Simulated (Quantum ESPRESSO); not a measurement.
# 2H-VS2, 1 layer: solver and mixing choices, part 2 of 5

Aim: which eigensolver and mixing brings 2H-VS2, 1 layer to self-consistency fastest, and whether the result stays the same.

Quantum ESPRESSO 7.5; plane-wave DFT, PBE, GBRV ultrasoft pseudopotentials.

So far. Step 2 (SCF with pw.x: david, local-TF mixing, beta 0.4 …): Inside the slab this potential holds the local part of the pseudopotentials, which can be repulsive at the nuclei; only its value in the vacuum has a meaning of its own.

## Step 3: Ground state: david, plain mixing, beta 0.4, history 8

File c1.in:

```
&control
  prefix = 'c1'
  outdir = './out'
  pseudo_dir = './pseudo'
  calculation = 'scf'
  tprnfor = .true.
/
&system
  ibrav = 0
  nat = 3
  ntyp = 2
  ecutwfc = 40
  ecutrho = 200
  occupations = 'smearing'
  smearing = 'fd'
  degauss = 0.004
  assume_isolated = 'esm'
  esm_bc = 'bc1'
  nspin = 2
  starting_magnetization(2) = 0.17
/
&electrons
  conv_thr = 1e-07
  mixing_beta = 0.4
  electron_maxstep = 80
  mixing_mode = 'plain'
  diagonalization = 'david'
  mixing_ndim = 8
/
ATOMIC_SPECIES
  S   32.0600  s_pbe_v1.4.uspp.F.UPF
  V   50.9415  v_pbe_v1.4.uspp.F.UPF
CELL_PARAMETERS angstrom
  3.17000000000000 0.00000000000000 0.00000000000000
  -1.58500000000000 2.74530052999667 0.00000000000000
  0.00000000000000 0.00000000000000 20.24849236826357
ATOMIC_POSITIONS crystal
  S   0.333333333333 0.666666666667 -0.080215660237
  V   0.000000000000 0.000000000000 0.000000000000
  S   0.333333333333 0.666666666667 0.080215660237
K_POINTS automatic
  12 12 1 0 0 0
```

On the command line:

```
> OMP_NUM_THREADS=1 mpirun -n 4 pw.x -nk 4 -in c1.in > c1.out
```

What it wrote:

```text
[banner, memory and clock lines left out]
Program PWSCF v.7.5 starts
[...]
Message from routine setup:
[...]
number of electrons       =        25.00
     number of Kohn-Sham states=           17
     kinetic-energy cutoff     =      40.0000  Ry
     charge density cutoff     =     200.0000  Ry
[...]
number of k points=    19  Fermi-Dirac smearing, width (Ry)=  0.0040
[...]
Dense  grid:    56891 G-vectors     FFT dimensions: (  27,  27, 180)
[...]
negative rho (up, down):  1.214E-03 8.635E-04
     Starting wfcs are   18 randomized atomic wfcs
[...]
negative rho (up, down):  1.025E-03 1.267E-03
[...]
estimated scf accuracy    <       0.11953660 Ry
     total magnetization       =     1.00 Bohr mag/cell
     absolute magnetization    =     1.58 Bohr mag/cell
[...]
negative rho (up, down):  9.407E-04 1.334E-03
[...]
estimated scf accuracy    <       0.33358741 Ry
     total magnetization       =     1.00 Bohr mag/cell
     absolute magnetization    =     1.71 Bohr mag/cell
[...]
negative rho (up, down):  6.926E-04 1.740E-03
[...]
estimated scf accuracy    <       0.05178556 Ry
     total magnetization       =     1.00 Bohr mag/cell
     absolute magnetization    =     1.53 Bohr mag/cell
[...]
negative rho (up, down):  7.058E-04 1.730E-03
[...]
estimated scf accuracy    <       0.00549096 Ry
     total magnetization       =     0.99 Bohr mag/cell
     absolute magnetization    =     1.48 Bohr mag/cell
[...]
negative rho (up, down):  6.930E-04 1.744E-03
[...]
estimated scf accuracy    <       0.00579339 Ry
     total magnetization       =     0.99 Bohr mag/cell
     absolute magnetization    =     1.47 Bohr mag/cell
[...]
negative rho (up, down):  7.894E-04 1.871E-03
[...]
estimated scf accuracy    <       0.00864054 Ry
     total magnetization       =     0.99 Bohr mag/cell
     absolute magnetization    =     1.47 Bohr mag/cell
[...]
negative rho (up, down):  7.794E-04 1.874E-03
[...]
estimated scf accuracy    <       0.02022101 Ry
     total magnetization       =     0.98 Bohr mag/cell
     absolute magnetization    =     1.36 Bohr mag/cell
[...]
negative rho (up, down):  7.635E-04 1.875E-03
[...]
estimated scf accuracy    <       0.01745369 Ry
     total magnetization       =     0.98 Bohr mag/cell
     absolute magnetization    =     1.36 Bohr mag/cell
[...]
negative rho (up, down):  7.555E-04 1.850E-03
[...]
estimated scf accuracy    <       0.00753002 Ry
     total magnetization       =     0.98 Bohr mag/cell
     absolute magnetization    =     1.38 Bohr mag/cell
[...]
negative rho (up, down):  7.719E-04 1.858E-03
[...]
estimated scf accuracy    <       0.09142812 Ry
     total magnetization       =     0.98 Bohr mag/cell
     absolute magnetization    =     1.38 Bohr mag/cell
[...]
negative rho (up, down):  7.926E-04 1.867E-03
[...]
estimated scf accuracy    <       0.03203886 Ry
     total magnetization       =     0.98 Bohr mag/cell
     absolute magnetization    =     1.37 Bohr mag/cell
[...]
negative rho (up, down):  7.703E-04 1.867E-03
[...]
estimated scf accuracy    <       0.00612232 Ry
     total magnetization       =     0.98 Bohr mag/cell
     absolute magnetization    =     1.36 Bohr mag/cell
[...]
negative rho (up, down):  7.841E-04 1.863E-03
[...]
estimated scf accuracy    <       0.01519177 Ry
     total magnetization       =     0.98 Bohr mag/cell
     absolute magnetization    =     1.37 Bohr mag/cell
[...]
negative rho (up, down):  7.968E-04 1.861E-03
[...]
estimated scf accuracy    <       0.01746102 Ry
     total magnetization       =     0.98 Bohr mag/cell
     absolute magnetization    =     1.36 Bohr mag/cell
[...]
negative rho (up, down):  7.872E-04 1.866E-03
[...]
estimated scf accuracy    <       0.02599338 Ry
     total magnetization       =     0.98 Bohr mag/cell
     absolute magnetization    =     1.37 Bohr mag/cell
[...]
negative rho (up, down):  7.889E-04 1.856E-03
[...]
estimated scf accuracy    <       0.02182509 Ry
     total magnetization       =     0.98 Bohr mag/cell
     absolute magnetization    =     1.36 Bohr mag/cell
[...]
negative rho (up, down):  7.853E-04 1.835E-03
[...]
estimated scf accuracy    <       0.01418831 Ry
     total magnetization       =     0.98 Bohr mag/cell
     absolute magnetization    =     1.36 Bohr mag/cell
[...]
negative rho (up, down):  7.840E-04 1.839E-03
[...]
estimated scf accuracy    <       0.00064095 Ry
     total magnetization       =     0.98 Bohr mag/cell
     absolute magnetization    =     1.34 Bohr mag/cell
[...]
negative rho (up, down):  7.848E-04 1.841E-03
[...]
estimated scf accuracy    <       0.00059995 Ry
     total magnetization       =     0.98 Bohr mag/cell
     absolute magnetization    =     1.34 Bohr mag/cell
[...]
negative rho (up, down):  7.878E-04 1.832E-03
[...]
estimated scf accuracy    <       0.00030969 Ry
     total magnetization       =     0.98 Bohr mag/cell
     absolute magnetization    =     1.33 Bohr mag/cell
[...]
negative rho (up, down):  7.874E-04 1.825E-03
[...]
estimated scf accuracy    <       0.00001371 Ry
     total magnetization       =     0.98 Bohr mag/cell
     absolute magnetization    =     1.32 Bohr mag/cell
[...]
negative rho (up, down):  7.918E-04 1.820E-03
[...]
estimated scf accuracy    <       0.00009951 Ry
     total magnetization       =     0.98 Bohr mag/cell
     absolute magnetization    =     1.31 Bohr mag/cell
[...]
negative rho (up, down):  7.942E-04 1.820E-03
[...]
estimated scf accuracy    <       0.00008184 Ry
     total magnetization       =     0.98 Bohr mag/cell
     absolute magnetization    =     1.31 Bohr mag/cell
[...]
negative rho (up, down):  7.954E-04 1.822E-03
[...]
estimated scf accuracy    <       0.00008291 Ry
     total magnetization       =     0.98 Bohr mag/cell
     absolute magnetization    =     1.31 Bohr mag/cell
[...]
negative rho (up, down):  7.948E-04 1.822E-03
[...]
estimated scf accuracy    <       0.00002252 Ry
     total magnetization       =     0.98 Bohr mag/cell
     absolute magnetization    =     1.31 Bohr mag/cell
[...]
negative rho (up, down):  7.963E-04 1.825E-03
[...]
estimated scf accuracy    <       0.00003476 Ry
     total magnetization       =     0.98 Bohr mag/cell
     absolute magnetization    =     1.31 Bohr mag/cell
[...]
negative rho (up, down):  7.965E-04 1.824E-03
[...]
estimated scf accuracy    <       0.00001548 Ry
     total magnetization       =     0.98 Bohr mag/cell
     absolute magnetization    =     1.31 Bohr mag/cell
[...]
negative rho (up, down):  7.963E-04 1.823E-03
[...]
estimated scf accuracy    <       0.00000778 Ry
     total magnetization       =     0.98 Bohr mag/cell
     absolute magnetization    =     1.31 Bohr mag/cell
[...]
negative rho (up, down):  7.966E-04 1.823E-03
[...]
estimated scf accuracy    <       0.00000233 Ry
     total magnetization       =     0.98 Bohr mag/cell
     absolute magnetization    =     1.31 Bohr mag/cell
[...]
negative rho (up, down):  7.965E-04 1.823E-03
[...]
estimated scf accuracy    <       0.00000051 Ry
     total magnetization       =     0.98 Bohr mag/cell
     absolute magnetization    =     1.31 Bohr mag/cell
[...]
negative rho (up, down):  7.967E-04 1.823E-03
[...]
the Fermi energy is    -5.9004 ev
!    total energy              =    -193.44696779 Ry
     estimated scf accuracy    <       0.00000009 Ry
     smearing contrib. (-TS)   =      -0.00029451 Ry
     internal energy E=F+TS    =    -193.44667328 Ry
[...]
one-electron contribution =     605.93142015 Ry
     hartree contribution      =    -307.00070114 Ry
     xc contribution           =     -36.37652146 Ry
     ewald contribution        =    -456.00087082 Ry
     total magnetization       =     0.98 Bohr mag/cell
     absolute magnetization    =     1.30 Bohr mag/cell
     convergence has been achieved in  31 iterations
     negative rho (up, down):  7.967E-04 1.823E-03
[...]
Total force =     0.100105     Total SCF correction =     0.000868
[...]
```

It took 63 s on 4 MPI ranks of Arm Neoverse V1, shared host; peak memory 0.54 GiB; 4.2 min of CPU time.

This step gave:

```
Fermi energy                                                   : -5.900 eV
site moments                                                   : -0.0618, 0.8995, -0.0618 μB
vacuum line at the lower end of the cell, over the Fermi level : 5.900 eV
vacuum line at the upper end of the cell, over the Fermi level : 5.900 eV
```

The program's own clock; routines nest. Time by routine:

| routine | wall time (s) | calls |
| --- | --- | --- |
| PWSCF | 62.87 | 1 |
| electrons | 61.23 | 1 |
| c_bands | 42.28 | 32 |
| cegterg | 38.09 | 320 |
| h_psi | 29.04 | 1640 |
| fftw | 25.06 | 38028 |
| vloc_psi | 24.18 | 1640 |
| sum_band | 11.23 | 32 |
| newd | 3.82 | 32 |
| v_of_rho | 3.25 | 32 |
| calbec | 3.12 | 2000 |
| add_vuspsi | 2.41 | 1640 |
| s_psi | 2.37 | 1640 |
| h_psi:calbec | 2.33 | 1640 |

Counted from each run's own zero (the Fermi level), the vacuum level differs from the first run's by -2 meV.

## Step 4: SCF with pw.x: david, plain mixing, beta 0.7, history 8

c2.in, as its differences from the input of step 3:

```diff
@@ -1,3 +1,3 @@
 &control
-  prefix = 'c1'
+  prefix = 'c2'
   outdir = './out'
@@ -23,3 +23,3 @@
   conv_thr = 1e-07
-  mixing_beta = 0.4
+  mixing_beta = 0.7
   electron_maxstep = 80
```

On the command line:

```
> OMP_NUM_THREADS=1 mpirun -n 4 pw.x -nk 4 -in c2.in > c2.out
```

What it wrote:

```text
[banner, memory and clock lines left out]
Program PWSCF v.7.5 starts
[...]
Message from routine setup:
[...]
number of electrons       =        25.00
     number of Kohn-Sham states=           17
     kinetic-energy cutoff     =      40.0000  Ry
     charge density cutoff     =     200.0000  Ry
[...]
number of k points=    19  Fermi-Dirac smearing, width (Ry)=  0.0040
[...]
Dense  grid:    56891 G-vectors     FFT dimensions: (  27,  27, 180)
[...]
negative rho (up, down):  1.214E-03 8.635E-04
     Starting wfcs are   18 randomized atomic wfcs
[...]
negative rho (up, down):  8.978E-04 1.586E-03
[...]
estimated scf accuracy    <       0.11953660 Ry
     total magnetization       =     1.00 Bohr mag/cell
     absolute magnetization    =     1.58 Bohr mag/cell
[...]
negative rho (up, down):  7.832E-04 1.591E-03
[...]
estimated scf accuracy    <       1.74981852 Ry
     total magnetization       =     0.99 Bohr mag/cell
     absolute magnetization    =     1.64 Bohr mag/cell
[...]
negative rho (up, down):  6.917E-04 1.737E-03
[...]
estimated scf accuracy    <       0.13140922 Ry
     total magnetization       =     0.98 Bohr mag/cell
     absolute magnetization    =     1.42 Bohr mag/cell
[...]
negative rho (up, down):  7.106E-04 1.806E-03
[...]
estimated scf accuracy    <       0.01075692 Ry
     total magnetization       =     0.98 Bohr mag/cell
     absolute magnetization    =     1.38 Bohr mag/cell
[...]
negative rho (up, down):  6.692E-04 1.831E-03
[...]
estimated scf accuracy    <       0.00176793 Ry
     total magnetization       =     0.98 Bohr mag/cell
     absolute magnetization    =     1.35 Bohr mag/cell
[...]
negative rho (up, down):  7.670E-04 1.811E-03
[...]
estimated scf accuracy    <       0.01764667 Ry
     total magnetization       =     0.98 Bohr mag/cell
     absolute magnetization    =     1.37 Bohr mag/cell
[...]
negative rho (up, down):  7.739E-04 1.814E-03
[...]
estimated scf accuracy    <       0.00125145 Ry
     total magnetization       =     0.98 Bohr mag/cell
     absolute magnetization    =     1.32 Bohr mag/cell
[...]
negative rho (up, down):  7.881E-04 1.821E-03
[...]
estimated scf accuracy    <       0.00024886 Ry
     total magnetization       =     0.98 Bohr mag/cell
     absolute magnetization    =     1.32 Bohr mag/cell
[...]
negative rho (up, down):  7.963E-04 1.824E-03
[...]
estimated scf accuracy    <       0.00007918 Ry
     total magnetization       =     0.98 Bohr mag/cell
     absolute magnetization    =     1.31 Bohr mag/cell
[...]
negative rho (up, down):  7.962E-04 1.823E-03
[...]
estimated scf accuracy    <       0.00007949 Ry
     total magnetization       =     0.98 Bohr mag/cell
     absolute magnetization    =     1.30 Bohr mag/cell
[...]
negative rho (up, down):  7.965E-04 1.824E-03
[...]
estimated scf accuracy    <       0.00005158 Ry
     total magnetization       =     0.98 Bohr mag/cell
     absolute magnetization    =     1.30 Bohr mag/cell
[...]
negative rho (up, down):  7.967E-04 1.824E-03
[...]
estimated scf accuracy    <       0.00000277 Ry
     total magnetization       =     0.98 Bohr mag/cell
     absolute magnetization    =     1.31 Bohr mag/cell
[...]
negative rho (up, down):  7.966E-04 1.824E-03
[...]
estimated scf accuracy    <       0.00000083 Ry
     total magnetization       =     0.98 Bohr mag/cell
     absolute magnetization    =     1.30 Bohr mag/cell
[...]
negative rho (up, down):  7.958E-04 1.823E-03
[...]
estimated scf accuracy    <       0.00000098 Ry
     total magnetization       =     0.98 Bohr mag/cell
     absolute magnetization    =     1.31 Bohr mag/cell
[...]
negative rho (up, down):  7.963E-04 1.823E-03
[...]
estimated scf accuracy    <       0.00000183 Ry
     total magnetization       =     0.98 Bohr mag/cell
     absolute magnetization    =     1.31 Bohr mag/cell
[...]
negative rho (up, down):  7.964E-04 1.823E-03
[...]
estimated scf accuracy    <       0.00000077 Ry
     total magnetization       =     0.98 Bohr mag/cell
     absolute magnetization    =     1.30 Bohr mag/cell
[...]
negative rho (up, down):  7.966E-04 1.823E-03
[...]
estimated scf accuracy    <       0.00000015 Ry
     total magnetization       =     0.98 Bohr mag/cell
     absolute magnetization    =     1.30 Bohr mag/cell
[...]
negative rho (up, down):  7.970E-04 1.823E-03
[...]
the Fermi energy is    -5.8993 ev
!    total energy              =    -193.44696787 Ry
     estimated scf accuracy    <       0.00000009 Ry
     smearing contrib. (-TS)   =      -0.00029540 Ry
     internal energy E=F+TS    =    -193.44667247 Ry
[...]
one-electron contribution =     605.93102508 Ry
     hartree contribution      =    -307.00065083 Ry
     xc contribution           =     -36.37617589 Ry
     ewald contribution        =    -456.00087082 Ry
     total magnetization       =     0.98 Bohr mag/cell
     absolute magnetization    =     1.30 Bohr mag/cell
     convergence has been achieved in  18 iterations
     negative rho (up, down):  7.970E-04 1.823E-03
[...]
Total force =     0.100350     Total SCF correction =     0.000370
[...]
```

The job ended after 42 s (4 MPI ranks; peak memory 0.56 GiB; 2.8 min of CPU time).

This step gave:

- Fermi energy: -5.899 eV
- site moments: -0.0616, 0.8992, -0.0616 μB
- vacuum line at the lower end of the cell, over the Fermi level: 5.899 eV
- vacuum line at the upper end of the cell, over the Fermi level: 5.899 eV

The program's own clock; routines nest. Time by routine:

| routine | wall time (s) | calls |
| --- | --- | --- |
| PWSCF | 41.18 | 1 |
| electrons | 39.53 | 1 |
| c_bands | 28.22 | 19 |
| cegterg | 24.54 | 190 |
| h_psi | 18.58 | 1177 |
| fftw | 15.79 | 24146 |
| vloc_psi | 15.39 | 1177 |
| sum_band | 6.76 | 19 |
| newd | 2.33 | 19 |
| calbec | 2.03 | 1407 |
| v_of_rho | 1.95 | 19 |
| add_vuspsi | 1.58 | 1177 |
| s_psi | 1.55 | 1177 |
| h_psi:calbec | 1.52 | 1177 |

Counted from each run's own zero (the Fermi level), the vacuum level differs from the first run's by -3 meV.

[end of part 2 of 5]

[Logs are printed without paths, hosts, clocks, repeated set-up lines and the standing remarks that a program may print on its own settings, such as how far it seeks lower states.]

[Hosts, paths, dates, database ids (printed as entryN), source tags and the programs' standing remarks are cut or masked in the printed files.]

[Maps of the electrostatic potential energy from the unnamed code leave out the sawtooth potential of an applied field or a dipole correction, so their vacuum need not be flat; planar profiles and work functions include it.]
